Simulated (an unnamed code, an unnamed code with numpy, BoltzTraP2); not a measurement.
# Strain and the band edges of NaMgBr3 (invented, perovskite type)

Wanted: volume and shear deformation potentials of NaMgBr3 (invented, perovskite type), with elastic constants from the same runs. The cell was relaxed beforehand at this level; its volume lies 2.6 % under that of the starting entry.

Main program and level: unnamed code; DFT PBE, scalar-relativistic, plane waves, PAW.

Report form: the programs' logs are mostly left out.

### 1. Starting point

It takes space group Pm-3m (No. 221, cubic). Conventional cell: a = 5.312 Å, b = 5.312 Å, c = 5.312 Å, α = 90.00°, β = 90.00°, γ = 90.00°. Nearest to Na lie 12 Br at 3.76 Å. Nearest to Mg lie 6 Br at 2.66 Å. Br has 2 Mg at 2.66 Å and 4 Na at 3.76 Å nearest. Farther neighbours and most contacts between anions are not listed.

As a file:

```cif
data_structure
_symmetry_space_group_name_H-M 'P 1'
_symmetry_Int_Tables_number 1
_cell_length_a 5.3125
_cell_length_b 5.3125
_cell_length_c 5.3125
_cell_angle_alpha 90.000
_cell_angle_beta 90.000
_cell_angle_gamma 90.000
_cell_volume 149.93
loop_
_atom_site_label
_atom_site_type_symbol
_atom_site_fract_x
_atom_site_fract_y
_atom_site_fract_z
_atom_site_occupancy
Na1 Na 0.00000 0.00000 0.00000 1
Mg2 Mg 0.50000 0.50000 0.50000 1
Br3 Br 0.50000 0.50000 0.00000 1
Br4 Br 0.50000 0.00000 0.50000 1
Br5 Br 0.00000 0.50000 0.50000 1
```

### 2. Tighter thresholds

The runs that follow take small differences, which need a base closer to rest than an ordinary relaxation gives.

The input, input.yaml:

```yaml
crystal:
  lattice:
    - [5.3124712926, 0.0, 0.0]
    - [0.0, 5.3124712926, 0.0]
    - [0.0, 0.0, 5.3124712926]
  atoms:
    - { symbol: Na, position: [0.0, 0.0, 0.0] }
    - { symbol: Mg, position: [0.5, 0.5, 0.5] }
    - { symbol: Br, position: [0.5, 0.5, 0.0] }
    - { symbol: Br, position: [0.5, 0.0, 0.5] }
    - { symbol: Br, position: [0.0, 0.5, 0.5] }
kpoints:
  mp_grid: { grid: [4, 4, 4] }
hamiltonian:
  xc: pbe
scf:
  occupations: { method: fixed }
output:
  forces: true
  stress: true
  eigenvalues: true
relax:
  adjacent_minimum: "off"
  f_tol: 0.001
  max_steps: 60
  cell: { stress_tol: 0.01 }
```

The run is started by

```console
$ dft run input.yaml --threads 4 --pin off --max-ram 9216MiB --backend cpu --events-out ev --progress --plain --runs-dir out
```

Elapsed: 2.2 s, on 4 threads of Arm Neoverse V2, shared host; peak memory 0.41 GiB.

Little changed from the start: no atom moved by 0.005 Å and no cell edge by 0.1 %.

A gap read on the k-mesh alone can miss the band edges.

This step gave:

| Property | Result |
| --- | --- |
| free energy | -11766.6264 eV |
| pressure | 0.005509 GPa |
| energy per atom | -2353.3253 eV |
| volume per atom | 30.00 Å³ |
| VBM k | -0.5, -0.5, -0.5 |
| CBM k | 0, 0, 0 |
| gap on the ground-state mesh | 2.752 eV |
| direct gap on the ground-state mesh | 3.277 eV |

### 3. Curvature at the band edges

The curvature is taken from levels at small steps around each extremum, in 13 directions and at two step lengths.

The input, input.yaml:

```yaml
crystal:
  lattice:
    - [5.313102694, 0.0, 0.0]
    - [0.0, 5.313102694, 0.0]
    - [0.0, 0.0, 5.313102694]
  atoms:
    - { symbol: Na, position: [0.0, 0.0, 0.0] }
    - { symbol: Mg, position: [0.5, 0.5, 0.5] }
    - { symbol: Br, position: [0.5, 0.5, 0.0] }
    - { symbol: Br, position: [0.5, 0.0, 0.5] }
    - { symbol: Br, position: [0.0, 0.5, 0.5] }
kpoints:
  mp_grid: { grid: [4, 4, 4] }
hamiltonian:
  xc: pbe
scf:
  occupations: { method: gaussian, width: 0.01 }
  n_extra_bands: 11
output:
  eigenvalues: true
  eigenstates:
    kpoints:
      - [0.0, 0.0, 0.0]
      - [0.006764852, 0.0, 0.0]
      - [0.0, 0.006764852, 0.0]
      - [0.0, 0.0, 0.006764852]
      - [0.004783473, 0.004783473, 0.0]
      - [0.004783473, -0.004783473, 0.0]
      - [0.004783473, 0.0, 0.004783473]
      - [0.004783473, 0.0, -0.004783473]
      [... 151 more points cut here ...]
checkpoint:
  read: start.run
  write: ck
  compress: false
  write_wavefunctions: false
  write_every: 100000
```

Elapsed: 7 s, on 4 threads; peak memory 0.6 GiB.

This step gave:

- free energy: -11766.6262 eV
- energy per atom: -2353.3252 eV
- gap: 2.752 eV
- least direct gap at the extrema: 3.277 eV

Principal masses from central differences at 0.008 and 0.03 1/Å; none where several bands meet, where no mass tensor could be fitted or where the gap at the point is too small for a parabola. Band extrema:

```tsv
band	point	k1	k2	k3	valleys in the zone	degeneracy	E - E_VBM (eV)	direct gap there (eV)	m1 (m_e)	m2 (m_e)	m3 (m_e)	DOS mass of one valley (m_e)	conductivity mass (m_e)	non-parabolicity (1/eV)
conduction	Γ	0	0	0	1	1	2.752	3.277	0.264	0.264	0.264	0.264	0.264	-
valence	R	-0.5	-0.5	-0.5	1	3	0	3.886	-	-	-	-	-	-
valence	Γ	0	0	0	1	3	-0.5251	3.277	-	-	-	-	-	-
```

The refined gap is 2.752 eV, within a few meV of the value on the ground-state mesh. The valence top is threefold here, which spin–orbit coupling would split.

### 4. Strained cell: uniform, +0.5 %

Uniform scaling of the cell gives the volume potentials and the stiffness against it.

The cell differs from the one that the last finished run ended in (a 5.313 → 5.340 Å, b 5.313 → 5.340 Å, c 5.313 → 5.340 Å).

The input, input.yaml:

```yaml
crystal:
  lattice:
    - [5.3396682075, 0.0, 0.0]
    - [0.0, 5.3396682075, 0.0]
    - [0.0, 0.0, 5.3396682075]
  atoms:
    - { symbol: Na, position: [0.0, 0.0, 0.0] }
    - { symbol: Mg, position: [0.5, 0.5, 0.5] }
    - { symbol: Br, position: [0.5, 0.5, 0.0] }
    - { symbol: Br, position: [0.5, 0.0, 0.5] }
    - { symbol: Br, position: [0.0, 0.5, 0.5] }
kpoints:
  mp_grid: { grid: [4, 4, 4] }
hamiltonian:
  xc: pbe
scf:
  occupations: { method: gaussian, width: 0.01 }
  n_extra_bands: 9
output:
  forces: true
  stress: true
  eigenvalues: true
  eigenstates: { kpoints: [[0.0, 0.0, 0.0], [0.5, 0.5, 0.5]] }
  write_potential: true
  volumetric_format: npy
```

Run time: 1 s. Hardware: 4 threads; peak memory 0.4 GiB.

From the run's Fermi level; bands 1 to 20 are filled. Levels at the listed points:

```tsv
k1	k2	k3	band 18 (eV)	band 19 (eV)	band 20 (eV)	band 21 (eV)	band 22 (eV)	band 23 (eV)
0	0	0	-1.863	-1.863	-1.863	1.347	1.872	5.717
0.5	0.5	0.5	-1.347	-1.347	-1.347	2.552	4.482	4.482
```

The pressure is -0.37 GPa.

The run ends at a pressure of -0.37 GPa.

### 5. Strained cell: uniform, -0.5 %

The same strain reversed: the difference of the two runs gives the linear term.

The cell differs from the one that the last finished run ended in (a 5.340 → 5.287 Å, b 5.340 → 5.287 Å, c 5.340 → 5.287 Å).

Changes to input.yaml since step 4:

```diff
@@ -2,5 +2,5 @@
   lattice:
-    - [5.3396682075, 0.0, 0.0]
-    - [0.0, 5.3396682075, 0.0]
-    - [0.0, 0.0, 5.3396682075]
+    - [5.2865371805, 0.0, 0.0]
+    - [0.0, 5.2865371805, 0.0]
+    - [0.0, 0.0, 5.2865371805]
   atoms:
```

Wall time 1 s (4 threads); peak memory 0.39 GiB; 3.5 s of CPU time.

From the run's Fermi level; bands 1 to 20 are filled. Levels at the listed points:

```tsv
k1	k2	k3	band 18 (eV)	band 19 (eV)	band 20 (eV)	band 21 (eV)	band 22 (eV)	band 23 (eV)
0	0	0	-1.94	-1.94	-1.94	1.405	1.794	5.62
0.5	0.5	0.5	-1.405	-1.405	-1.405	2.467	4.477	4.477
```

The pressure is 0.41 GPa.

The run ends at a pressure of 0.41 GPa.

### 6. Strained cell: along z, +0.5 %

A stretch along z lowers the symmetry: it can split degenerate edges and shift valleys on the z axis against those on x and y.

The cell differs from the one that the last finished run ended in (a 5.287 → 5.313 Å, b 5.287 → 5.313 Å, c 5.287 → 5.340 Å).

Changes to input.yaml since step 5:

```diff
@@ -2,5 +2,5 @@
   lattice:
-    - [5.2865371805, 0.0, 0.0]
-    - [0.0, 5.2865371805, 0.0]
-    - [0.0, 0.0, 5.2865371805]
+    - [5.313102694, 0.0, 0.0]
+    - [0.0, 5.313102694, 0.0]
+    - [0.0, 0.0, 5.3396682075]
   atoms:
```

The job ended after 1.5 s (4 threads; peak memory 0.43 GiB; 5.3 s of CPU time).

From the run's Fermi level; bands 1 to 20 are filled. Levels at the listed points:

```tsv
k1	k2	k3	band 18 (eV)	band 19 (eV)	band 20 (eV)	band 21 (eV)	band 22 (eV)	band 23 (eV)
0	0	0	-1.894	-1.894	-1.889	1.362	1.842	5.68
0.5	0.5	0.5	-1.375	-1.375	-1.362	2.52	4.445	4.492
```

At this level the gap is 2.72 eV on the k-mesh of the self-consistent run, which can miss the band edges.

### 7. Strained cell: along z, -0.5 %

The opposite sign, so that central differences cancel the even orders.

The cell differs from the one that the last finished run ended in (c 5.340 → 5.287 Å).

Changes to input.yaml since step 6:

```diff
@@ -4,3 +4,3 @@
     - [0.0, 5.313102694, 0.0]
-    - [0.0, 0.0, 5.3396682075]
+    - [0.0, 0.0, 5.2865371805]
   atoms:
```

Elapsed: 1.5 s, on 4 threads; peak memory 0.43 GiB.

From the run's Fermi level; bands 1 to 20 are filled. Levels at the listed points:

```tsv
k1	k2	k3	band 18 (eV)	band 19 (eV)	band 20 (eV)	band 21 (eV)	band 22 (eV)	band 23 (eV)
0	0	0	-1.92	-1.914	-1.914	1.384	1.817	5.642
0.5	0.5	0.5	-1.396	-1.384	-1.384	2.494	4.461	4.461
```

The run ends at a pressure of 0.14 GPa.

### 8. Strained cell: shear along [111], +0.5 %

A shear along [111] gives the trigonal potential and C44.

The cell differs from the one that the last finished run ended in (c 5.287 → 5.313 Å, α 90.0 → 89.4°, β 90.0 → 89.4°, γ 90.0 → 89.4°).

Changes to input.yaml since step 7:

```diff
@@ -2,5 +2,5 @@
   lattice:
-    - [5.313102694, 0.0, 0.0]
-    - [0.0, 5.313102694, 0.0]
-    - [0.0, 0.0, 5.2865371805]
+    - [5.313102694, 0.0265655135, 0.0265655135]
+    - [0.0265655135, 5.313102694, 0.0265655135]
+    - [0.0265655135, 0.0265655135, 5.313102694]
   atoms:
```

Run time: 1.2 s. Hardware: 4 threads; peak memory 0.41 GiB.

From the run's Fermi level; bands 1 to 20 are filled. Levels at the listed points:

```tsv
k1	k2	k3	band 18 (eV)	band 19 (eV)	band 20 (eV)	band 21 (eV)	band 22 (eV)	band 23 (eV)
0	0	0	-1.942	-1.878	-1.878	1.373	1.831	5.619
0.5	0.5	0.5	-1.383	-1.373	-1.373	2.508	4.451	4.451
```

The run ends at a pressure of 0.01 GPa.

### 9. Strained cell: shear along [111], -0.5 %

The cell differs from the one that the last finished run ended in (α 89.4 → 90.6°, β 89.4 → 90.6°, γ 89.4 → 90.6°).

Changes to input.yaml since step 8:

```diff
@@ -2,5 +2,5 @@
   lattice:
-    - [5.313102694, 0.0265655135, 0.0265655135]
-    - [0.0265655135, 5.313102694, 0.0265655135]
-    - [0.0265655135, 0.0265655135, 5.313102694]
+    - [5.313102694, -0.0265655135, -0.0265655135]
+    - [-0.0265655135, 5.313102694, -0.0265655135]
+    - [-0.0265655135, -0.0265655135, 5.313102694]
   atoms:
```

It took 1.2 s on 4 threads; peak memory 0.41 GiB; 4.2 s of CPU time.

From the run's Fermi level; bands 1 to 20 are filled. Levels at the listed points:

```tsv
k1	k2	k3	band 18 (eV)	band 19 (eV)	band 20 (eV)	band 21 (eV)	band 22 (eV)	band 23 (eV)
0	0	0	-1.917	-1.917	-1.864	1.372	1.83	5.62
0.5	0.5	0.5	-1.38	-1.38	-1.372	2.507	4.424	4.504
```

The run ends at a pressure of 0.01 GPa.

### 10. Deformation potentials

Levels of different cells share no zero. Differences between bands need none; single edges are taken against the potential at the nuclei and a deep semicore band.

This step: DFT PBE, scalar-relativistic, plane waves, PAW (unnamed code with numpy post-processing).

This step gave:

```
bulk modulus                            : 25.8 GPa
conduction volume potential             : -1.512 eV, from the deepest semicore band
valence volume potential                : 2.39 eV, from the deepest semicore band
C11                                     : 46.1 GPa
C12                                     : 15.5 GPa
C44                                     : 11.5 GPa
effective acoustic potentials           : 1.51 eV, electrons, as the scattering model takes them: the volume part, with a shear part where a uniaxial potential or b and d were obtained; below cubic symmetry the r.m.s. over the strain directions that were run, each counted once
volume deformation potential of the gap : -3.902 eV, dE_gap/dlnV
pressure coefficient of the gap         : 151.5 meV/GPa
```

Central differences at +-0.005; hydro per unit volume strain; trig: xy = yz = xz; mean over a degenerate set; potential at the nuclei: smooth potential under a Gaussian of 0.2 Å, mean over atoms; neither reference gives absolute potentials. Deformation, by row:

```tsv
strain	band	point	kx (Å⁻¹)	ky (Å⁻¹)	kz (Å⁻¹)	dE/d(strain), from the electrostatic potential at the nuclei (eV)	the same from the deepest semicore band (eV)	lowest branch less the mean (eV)	highest branch less the mean (eV)
hydro	conduction	Γ	0	0	0	-4.127	-1.512	-	-
hydro	valence	R	-0.591	-0.591	-0.591	-0.225	2.39	0	0
zz	conduction	Γ	0	0	0	-4.135	-1.52	-	-
zz	valence	R	-0.591	-0.591	-0.591	-0.229	2.386	-0.829	1.658
trig	conduction	Γ	0	0	0	-0.001	-0.002	-	-
trig	valence	R	-0.591	-0.591	-0.591	-0.001	-0.002	-1.114	0.557
```

One per cent more volume, by uniform scaling, moves the gap of 2.75 eV by -39 meV.

### 11. Summary of results

* bulk modulus: 25.8 GPa
* conduction volume potential: -1.512 eV, from the deepest semicore band
* valence volume potential: 2.39 eV, from the deepest semicore band
* C11: 46.1 GPa
* C12: 15.5 GPa
* C44: 11.5 GPa
* effective acoustic potentials: 1.51 eV, electrons, as the scattering model takes them: the volume part, with a shear part where a uniaxial potential or b and d were obtained; below cubic symmetry the r.m.s. over the strain directions that were run, each counted once
* volume deformation potential of the gap: -3.902 eV, dE_gap/dlnV
* pressure coefficient of the gap: 151.5 meV/GPa

The gap changes by -3.90 eV per unit of uniform volume strain, and by 152 meV per GPa of hydrostatic pressure. Uniform shrinking of the cell opens the gap. Differences between bands need no reference. Shifts of a single edge depend on the reference, and neither one used here is absolute. Spin–orbit coupling is left out, which can shift and split bands of the heavier elements. The structure was built on a prototype and is not known to exist; its stability against other structures was not tested. A zone-centre mode is imaginary: this structure is unstable and would distort.

[Launcher and loader lines and one remark on files are left out of these logs.]

[Logs are printed without paths, hosts, clocks, repeated set-up lines and the standing remarks that a program may print on its own settings, such as how far it seeks lower states.]

[Hosts, paths, dates, database ids (printed as entryN), source tags and the programs' standing remarks are cut or masked in the printed files.]
